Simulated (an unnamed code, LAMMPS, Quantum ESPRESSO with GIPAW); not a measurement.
# Si8Li6O19: from melt to NMR spectrum, part 3 of 3

LAMMPS, the unnamed code and Quantum ESPRESSO with GIPAW; PBE.

So far. Step 3 (Electric field gradients): Electrostatic potential energy in the bc plane at fractional x = 0.810, with atoms of Si and Li and O within 0.2 Å of it. With pseudopotentials it is smooth inside the atoms' cores, unlike the true potential.

### Step 5. Magnetic response

Level of this step: DFT, PBE, plane-wave PAW (pslibrary 1.0.0 recipes), scalar-relativistic, GIPAW shieldings (Quantum ESPRESSO with GIPAW).

A weak, long-wave magnetic field induces currents, and the field that they make at each nucleus is its shielding.

File nmr.in:

```
&inputgipaw
  job = 'nmr'
  prefix = 'x'
  tmp_dir = './tmp/'
  restart_mode = 'from_scratch'
  verbosity = 'low'
  q_gipaw = 0.01
  spline_ps = .true.
  conv_threshold = 1.0d-12
  use_nmr_macroscopic_shape = .false.
  pawproj(1) = .true.
  pawproj(2) = .true.
  pawproj(3) = .true.
/
```

Run with:

```console
> mpirun -np 4 gipaw.x -in nmr.in > nmr.out
```

Log:

```text
[banner, memory and clock lines left out]
[a note of our patched build left out]

     Parallelizing q-star over 1 images

     IMPORTANT: XC functional enforced from input :
     Exchange-correlation= PBE
                           (   1   4   3   4   0   0   0)
     Any further DFT definition will be discarded
     Please, verify this is what you really want

     Check: negative core charge=   -0.000003
[...]
alpha_pv=     86.9007 eV

     spline_ps is .false., expect some extrapolation errors

     q-space interpolation up to    60.00 Rydberg

     GIPAW job: nmr
     NMR macroscopic correction: no
[...]
Computing the magnetic susceptibility     isolve=0    ethr=  0.1000E-11
     Starting from scratch
     k-point #    1 of     4      pool #  1
[...]
End of magnetic susceptibility calculation

     f-sum rule (1st term):
          -148.4587          0.0207         -0.0107
             0.0208       -148.4974         -0.0054
            -0.0102         -0.0053       -148.5196

     f-sum rule (2nd term):
            -3.1205         -0.0206          0.0076
            -0.0208         -3.0883          0.0039
             0.0074          0.0037         -3.0761

     f-sum rule (should be  -151.5974):
          -151.5792          0.0001         -0.0031
             0.0000       -151.5857         -0.0015
            -0.0028         -0.0016       -151.5957

[... susceptibilities left out ...]
     Contributions to the NMR chemical shifts: -------------------------------

     Macroscopic shape contribution in ppm:                    0.00
             0.0000          0.0000          0.0000
             0.0000          0.0000          0.0000
             0.0000          0.0000          0.0000

     Core contribution in ppm:

     Atom  1  Si  pos: (  0.400165  0.622894  0.403667)  core sigma:         837.79
     Atom  2  Si  pos: ( -0.014502  0.133553  0.575668)  core sigma:         837.79
     Atom  3  Si  pos: (  0.592917  0.469554  1.021117)  core sigma:         837.79
     Atom  4  Si  pos: (  0.726016  0.435779  0.611483)  core sigma:         837.79
     Atom  5  Si  pos: (  0.040245  0.938431  1.027262)  core sigma:         837.79
     Atom  6  Si  pos: (  0.304301  0.168121  0.885347)  core sigma:         837.79
     Atom  7  Si  pos: (  0.029781  0.746267  0.618062)  core sigma:         837.79
     Atom  8  Si  pos: (  0.825688  0.216216  0.099476)  core sigma:         837.79
     Atom  9  Li  pos: (  0.561109  0.890594  0.963162)  core sigma:           0.00
     Atom 10  Li  pos: (  0.293990  0.648516 -0.003218)  core sigma:           0.00
     Atom 11  Li  pos: (  0.483922  0.924108  0.124034)  core sigma:           0.00
     Atom 12  Li  pos: (  0.398589  0.287121  0.152854)  core sigma:           0.00
     Atom 13  Li  pos: (  0.583152 -0.014371  0.622792)  core sigma:           0.00
     Atom 14  Li  pos: (  0.753075  0.739443  0.218723)  core sigma:           0.00
     Atom 15  O   pos: (  0.008249  0.822165  0.829937)  core sigma:         271.07
     Atom 16  O   pos: (  0.236642  0.681700  0.561123)  core sigma:         271.07
     Atom 17  O   pos: (  0.728412  0.487377  0.833712)  core sigma:         271.07
     Atom 18  O   pos: ( -0.042406 -0.098234  0.564823)  core sigma:         271.07
     Atom 19  O   pos: (  0.918473  0.081914 -0.067733)  core sigma:         271.07
[...]
Atom 33  O   pos: (  0.321515  0.523613  0.218650)  core sigma:         271.07

     Bare contribution in ppm:

     Atom  1  Si  pos: (  0.400165  0.622894  0.403667)  bare sigma:         -26.60
[...]
Atom  2  Si  pos: ( -0.014502  0.133553  0.575668)  bare sigma:         -26.45
[...]
Atom  3  Si  pos: (  0.592917  0.469554  1.021117)  bare sigma:         -26.28
[...]
Atom  4  Si  pos: (  0.726016  0.435779  0.611483)  bare sigma:         -26.60
[...]
Si      8    anisotropy:     82.07    eta:    0.1544
[...]
Atom  9  Li  pos: (  0.561109  0.890594  0.963162)  Total sigma:          81.35
[...]
Li      9    anisotropy:     12.56    eta:    0.4974
[...]
Atom 10  Li  pos: (  0.293990  0.648516 -0.003218)  Total sigma:          81.07
[...]
Li     10    anisotropy:     12.74    eta:    0.6938
[...]
Atom 11  Li  pos: (  0.483922  0.924108  0.124034)  Total sigma:          80.70
[...]
Li     11    anisotropy:     -7.39    eta:    0.2153
[...]
Atom 12  Li  pos: (  0.398589  0.287121  0.152854)  Total sigma:          81.03
[...]
Li     12    anisotropy:     14.83    eta:    0.5798
[...]
Atom 13  Li  pos: (  0.583152 -0.014371  0.622792)  Total sigma:          81.03
[...]
Atom 14  Li  pos: (  0.753075  0.739443  0.218723)  Total sigma:          81.73
[...]
Li     14    anisotropy:     -7.68    eta:    0.9281
[...]
Atom 15  O   pos: (  0.008249  0.822165  0.829937)  Total sigma:         203.07
[...]
O      15    anisotropy:     88.19    eta:    0.0223
[...]
Atom 16  O   pos: (  0.236642  0.681700  0.561123)  Total sigma:         203.88
[...]
O      16    anisotropy:     86.92    eta:    0.0236
[...]
Atom 17  O   pos: (  0.728412  0.487377  0.833712)  Total sigma:         198.28
[...]
O      17    anisotropy:     72.33    eta:    0.0882
[...]
Atom 18  O   pos: ( -0.042406 -0.098234  0.564823)  Total sigma:         196.89
[...]
O      18    anisotropy:     70.00    eta:    0.1733
[...]
Atom 19  O   pos: (  0.918473  0.081914 -0.067733)  Total sigma:         197.81
[...]
O      19    anisotropy:     73.98    eta:    0.2415
[...]
Atom 20  O   pos: (  0.520889  0.456011  0.520246)  Total sigma:         190.18
[...]
O      20    anisotropy:     66.14    eta:    0.0589
[...]
Atom 21  O   pos: (  0.161584  0.118239  1.064020)  Total sigma:         188.38
[...]
O      21    anisotropy:     77.32    eta:    0.1654
[...]
Atom 22  O   pos: ( -0.012189  0.217330  0.363401)  Total sigma:         192.98
[...]
O      22    anisotropy:     61.00    eta:    0.2939
[...]
Atom 23  O   pos: (  0.534966  0.803801  0.365705)  Total sigma:         201.78
[...]
O      23    anisotropy:     48.94    eta:    0.1230
[...]
Atom 24  O   pos: (  0.170338  0.194906  0.694772)  Total sigma:         201.73
[...]
O      24    anisotropy:     82.18    eta:    0.1927
[...]
Atom 25  O   pos: (  0.875504  0.570284  0.496175)  Total sigma:         203.10
[...]
O      25    anisotropy:     64.88    eta:    0.1614
[...]
Atom 26  O   pos: (  0.645392  0.757959 -0.037927)  Total sigma:         210.63
[...]
O      26    anisotropy:     62.82    eta:    0.1020
[...]
Atom 27  O   pos: (  0.241336  0.905556  0.022986)  Total sigma:         206.18
[...]
O      27    anisotropy:     70.34    eta:    0.0550
[...]
Atom 28  O   pos: (  0.465258  0.018292  0.850490)  Total sigma:         198.59
[...]
O      28    anisotropy:     65.06    eta:    0.4839
[...]
Atom 29  O   pos: (  0.622570  0.134027  0.149521)  Total sigma:         204.78
[...]
O      29    anisotropy:     55.79    eta:    0.4037
[...]
Atom 30  O   pos: (  0.804984  0.433731  0.022238)  Total sigma:         195.57
[...]
O      30    anisotropy:     79.79    eta:    0.1480
[...]
Atom 31  O   pos: (  0.789911  0.211837  0.588913)  Total sigma:         192.86
[...]
O      31    anisotropy:     64.06    eta:    0.1727
[...]
Atom 32  O   pos: (  0.387072  0.375491  0.958118)  Total sigma:         193.61
[...]
O      32    anisotropy:     81.94    eta:    0.0619
[...]
Atom 33  O   pos: (  0.321515  0.523613  0.218650)  Total sigma:         197.08
[...]
O      33    anisotropy:     45.10    eta:    0.3977
[...]
```

This build of gipaw.x prints that it isn't audited and that its numbers are no references by themselves.

The f-sum rule, a check on cutoff and mesh, is missed by at most 0.018 electrons on its diagonal, or 5.5e-4 an atom.

### Step 6. Sites, surroundings and shifts

To read the numbers as a spectroscopist would, each atom is sorted by its first and second neighbours.

Reference lines, from the same functional and files: 29Si: δ = (307.6 − σ) / 1.246, zero at TMS, fitted to 11 measured sites in Al2Si2O5(OH)4, Al2SiO5, BaSiO3, Li2Si2O5, LiAlSi2O6, Mg3Si4O10(OH)2, Na2Si2O5, SiO2 and SrLi2SiO4 and others, with a scatter of 1.4 ppm (standard error over the points kept); 7Li: δ = (88.02 − σ), zero at aqueous Li+, fitted to 7 measured sites in Li2CO3, Li2O, Li2S, Li2Si2O5, Li3PO4, LiF and SrLi2SiO4, with a scatter of 0.56 ppm (standard error over the points kept); 17O: δ = (263.5 − σ) / 1.182, zero at liquid water, fitted to 7 measured sites in Al2O3, Li2SO4·H2O, MgO, Na2Si2O5 and SiO2, with a scatter of 5.0 ppm (standard error over the points kept). Those crystals were relaxed in atoms and cell by the unnamed code on the PAW set used for this model (soft_1). The σ that goes into the lines is σ_iso plus the shape term of a spherical sample, 7.2 ppm here. The silicon line rests on four-coordinate oxides alone.

The shieldings hold no macroscopic shape term. Neighbours count within bond cut-offs, each next neighbour once, also across a shared edge; Qn counts bridges to any network cation, and angles are those at anions between two network cations; modifiers count anions within a fixed reach (Li 2.6, Na and Ca 3.0, Sr 3.2, Ba 3.4, K 3.45 Å to O), and bonds to H stay out of an anion's mean; (×n) marks like atoms. Qn is a tetrahedron with n bridging anions; a number in brackets is a coordination number. C_Q is for 7Li and 17O.

| atom | surroundings | further | mean bond (Å) | bridge angle (°) | σ_iso (ppm) | span (ppm) | δ_iso (ppm) | C_Q (MHz) | η_Q |
| --- | --- | --- | --- | --- | --- | --- | --- | --- | --- |
| Si1 | Q2 | next 2 Si | 1.644 | 145 | 408.7 | 130.1 | -87.0 | - | - |
| Si2 | Q4 | next 4 Si | 1.642 | 135 | 421.6 | 40.4 | -97.2 | - | - |
| Si3 | Q3 | next 3 Si | 1.643 | 140 | 415.2 | 98.0 | -92.1 | - | - |
| Si4 | Q4 | next 4 Si | 1.635 | 136 | 422.7 | 41.5 | -98.2 | - | - |
| Si5 | Q3 | next 3 Si | 1.637 | 144 | 418.6 | 132.9 | -94.9 | - | - |
| Si6 | Q3 | next 3 Si | 1.647 | 139 | 415.8 | 110.3 | -92.7 | - | - |
| Si7 | Q4 | next 4 Si | 1.629 | 147 | 435.3 | 54.6 | -108.3 | - | - |
| Si8 | Q3 | next 3 Si | 1.642 | 137 | 414.9 | 86.3 | -91.9 | - | - |
| Li9 | Li[4] | - | 2.011 | - | 81.35 | 14.6 | -0.54 | 0.350 | 0.22 |
| Li10 | Li[3] | - | 2.002 | - | 81.07 | 15.7 | -0.25 | -0.314 | 0.99 |
| Li11 | Li[4] | - | 1.941 | - | 80.70 | 7.9 | 0.11 | -0.161 | 0.22 |
| Li12 | Li[3] | - | 1.950 | - | 81.03 | 17.7 | -0.21 | 0.405 | 0.74 |
| Li13 | Li[3] | - | 1.967 | - | 81.03 | 19.1 | -0.22 | -0.374 | 0.98 |
| Li14 | Li[4] | - | 2.148 | - | 81.73 | 10.1 | -0.92 | -0.230 | 0.90 |
| O15 | bridging Si-O-Si | - | 1.627 | 163 | 203.1 | 88.8 | 45.0 | -6.35 | 0.07 |
| O16 | bridging Si-O-Si | - | 1.631 | 152 | 203.9 | 87.6 | 44.4 | -6.30 | 0.17 |
| O17 | bridging Si-O-Si | - | 1.636 | 140 | 198.3 | 74.5 | 49.1 | -5.82 | 0.24 |
| O18 | bridging Si-O-Si | near 1 Li | 1.667 | 131 | 196.9 | 74.0 | 50.3 | -5.52 | 0.58 |
| O19 | bridging Si-O-Si | near 1 Li | 1.659 | 137 | 197.8 | 79.9 | 49.5 | -5.73 | 0.45 |
| O20 | bridging Si-O-Si | - | 1.644 | 137 | 190.2 | 67.4 | 55.9 | -5.42 | 0.31 |
| O21 | bridging Si-O-Si | near 1 Li | 1.666 | 131 | 188.4 | 81.6 | 57.5 | -5.18 | 0.51 |
| O22 | bridging Si-O-Si | - | 1.641 | 133 | 193.0 | 67.0 | 53.6 | -5.92 | 0.35 |
| O23 | non-bridging Si-O | near 3 Li | 1.627 | - | 201.8 | 51.0 | 46.1 | -3.38 | 0.15 |
| O24 | bridging Si-O-Si | - | 1.646 | 149 | 201.7 | 87.5 | 46.2 | -6.58 | 0.17 |
| O25 | bridging Si-O-Si | near 1 Li | 1.647 | 142 | 203.1 | 68.4 | 45.0 | -6.04 | 0.30 |
| O26 | non-bridging Si-O | near 3 Li | 1.595 | - | 210.6 | 65.0 | 38.6 | -2.99 | 0.17 |
| O27 | non-bridging Si-O | near 2 Li | 1.578 | - | 206.2 | 71.6 | 42.4 | -2.92 | 0.33 |
| O28 | non-bridging Si-O | near 2 Li | 1.584 | - | 198.6 | 75.6 | 48.8 | -3.24 | 0.37 |
| O29 | non-bridging Si-O | near 3 Li | 1.599 | - | 204.8 | 63.3 | 43.6 | -3.29 | 0.25 |
| O30 | bridging Si-O-Si | - | 1.652 | 141 | 195.6 | 83.7 | 51.4 | -5.75 | 0.36 |
| O31 | bridging Si-O-Si | near 1 Li | 1.661 | 127 | 192.9 | 67.8 | 53.7 | -5.21 | 0.75 |
| O32 | bridging Si-O-Si | near 1 Li | 1.671 | 138 | 193.6 | 83.6 | 53.0 | -5.70 | 0.35 |
| O33 | non-bridging Si-O | near 2 Li | 1.595 | - | 197.1 | 51.1 | 50.1 | -3.18 | 0.16 |

Gathered by surroundings (P_Q = |C_Q| (1 + η²/3)^½):

| nucleus | surroundings | atoms | scale | mean (ppm) | range (ppm) | mean P_Q (MHz) |
| --- | --- | --- | --- | --- | --- | --- |
| 29Si | Q2 | 1 | δ_iso | -87.0 | - | - |
| 29Si | Q3 | 4 | δ_iso | -92.9 | -94.9 to -91.9 | - |
| 29Si | Q4 | 3 | δ_iso | -101.2 | -108.3 to -97.2 | - |
| 7Li | Li[3] | 3 | δ_iso | -0.23 | -0.25 to -0.21 | 0.410 |
| 7Li | Li[4] | 3 | δ_iso | -0.45 | -0.92 to 0.11 | 0.258 |
| 17O | bridging Si-O-Si | 13 | δ_iso | 50.4 | 44.4 to 57.5 | 5.95 |
| 17O | non-bridging Si-O | 6 | δ_iso | 45.0 | 38.6 to 50.1 | 3.20 |

Simulated spectrum: 29Si MAS at 12.5 kHz, 16.4 T (138.8 MHz), lines broadened by 2 ppm; rigid lattice, with dipolar and J couplings left out.

δ (ppm), intensity and a bar:
```
     18.6       0.00 
     12.1       0.00 
      6.1       0.00 
     -0.5       0.00 
     -6.5       0.00 
    -13.0       0.00 
    -19.0       0.00 
    -25.5       0.00 
    -31.5       0.00 
    -38.0       0.00 
    -44.1       0.00 
    -50.6       0.00 
    -56.6       0.00 
    -63.1       0.00 
    -69.1       0.00 
    -75.6       0.00 
    -81.6       0.00 
    -87.2       0.34 ##########
    -88.2       0.16 #####
    -92.2       1.00 ##############################
    -94.2       0.39 ############
    -97.7       0.65 ####################
   -100.7       0.03 #
   -106.7       0.08 ##
   -108.2       0.37 ###########
   -113.2       0.00 
   -119.2       0.00 
   -125.8       0.00 
   -131.8       0.00 
   -138.3       0.00 
   -144.3       0.00 
   -150.8       0.00 
   -156.8       0.00 
   -163.3       0.00 
   -169.4       0.00 
   -175.9       0.00 
   -181.9       0.02 #
   -188.4       0.00 
   -194.4       0.00 
   -200.4       0.00
```

Well-separated maxima, weaker and overlapping ones left out (ppm: height): -87.2: 0.34, -92.2: 1.00, -97.7: 0.65, -108.2: 0.37. Spinning sidebands lie 90 ppm apart.

Simulated spectrum: 7Li fast MAS, 7.05 T (116.7 MHz), central transition to second order, lines broadened by 0.8 ppm; rigid lattice, with dipolar and J couplings and satellite transitions left out.

δ (ppm), intensity and a bar:
```
     3.35       0.00 
     3.13       0.00 
     2.90       0.00 
     2.68       0.01 
     2.46       0.01 
     2.23       0.01 
     2.01       0.01 
     1.79       0.01 
     1.56       0.01 
     1.34       0.02 
     1.12       0.02 #
     0.89       0.04 #
     0.67       0.08 ##
     0.45       0.18 #####
     0.22       0.33 ##########
     0.00       0.52 ################
    -0.23       0.73 ######################
    -0.45       0.93 ############################
    -0.63       1.00 ##############################
    -0.67       1.00 ##############################
    -0.90       0.86 ##########################
    -1.12       0.59 ##################
    -1.34       0.33 ##########
    -1.57       0.15 ####
    -1.79       0.06 ##
    -2.01       0.03 #
    -2.24       0.02 #
    -2.46       0.02 
    -2.68       0.01 
    -2.91       0.01 
    -3.13       0.01 
    -3.35       0.01 
    -3.58       0.01 
    -3.80       0.01 
    -4.02       0.00 
    -4.25       0.00 
    -4.45       0.00
```

Well-separated maxima, weaker and overlapping ones left out (ppm: height): -0.63: 1.00.

### Step 7. What came out

* non-bridging anions per network cation: 0.75
* 29Si in Q2: 1 atom, mean δ_iso -87.0 ppm
* 29Si in Q3: 4 atoms, mean δ_iso -92.9 ppm
* 29Si in Q4: 3 atoms, mean δ_iso -101.2 ppm
* 7Li, Li with 3 neighbours: 3 atoms, mean δ_iso -0.23 ppm, mean P_Q 0.41 MHz
* 7Li, Li with 4 neighbours: 3 atoms, mean δ_iso -0.45 ppm, mean P_Q 0.26 MHz
* 17O, bridging Si-O-Si: 13 atoms, mean δ_iso 50.4 ppm, mean P_Q 5.95 MHz
* 17O, non-bridging Si-O: 6 atoms, mean δ_iso 45.0 ppm, mean P_Q 3.20 MHz

In words: The 33 atoms fall into 7 classes of surroundings; 29Si covers δ_iso -108.3 to -87.0 ppm over Q2, Q3 and Q4. The mean 29Si shift falls with the number of bridging anions, by 6 to 8 ppm per bridge from Q2 to Q4, the order on which Qn assignments rest, though with so few atoms angles weigh in as well. The 7Li shift falls as the mean bond lengthens (correlation -0.93 over 6 atoms). Non-bridging oxygens have smaller couplings than bridging ones (mean P_Q 3.2 against 6.0 MHz), as their bonds to the modifiers are more ionic. Over the 13 sites of class bridging Si-O-Si, δ_iso falls with the mean bridging angle, by 0.34 ppm for each degree (correlation -0.77). The cell grew by 3.8 % in volume. The shares of structural units belong to this one small cell, cooled at 100 K/ps, and are not those of a real glass; strain and the lack of motion tend to raise C_Q of tetrahedral and modifier sites. In tests on four oxide crystals this set-up gave field gradients 4 to 9 % above those of a second PAW code at oxygen, and 6 % below at Al in corundum. The k mesh (2×2×2, shifted) is coarse and was not converged for this cell.

[Banner, clock, file and message-heading lines were taken out of the pw.x and gipaw.x logs.]

[Logs are printed without paths, hosts, clocks, repeated set-up lines and the standing remarks that a program may print on its own settings, such as how far it seeks lower states.]

[Hosts, paths, dates, database ids (printed as entryN), source tags and the programs' standing remarks are cut or masked in the printed files.]

[Where a shifted k mesh is named, it is that of the shielding runs; field gradients and relaxations by the unnamed code can have run on the unshifted mesh.]

[This study's Quantum ESPRESSO runs used a patched development version (8.0dev).]
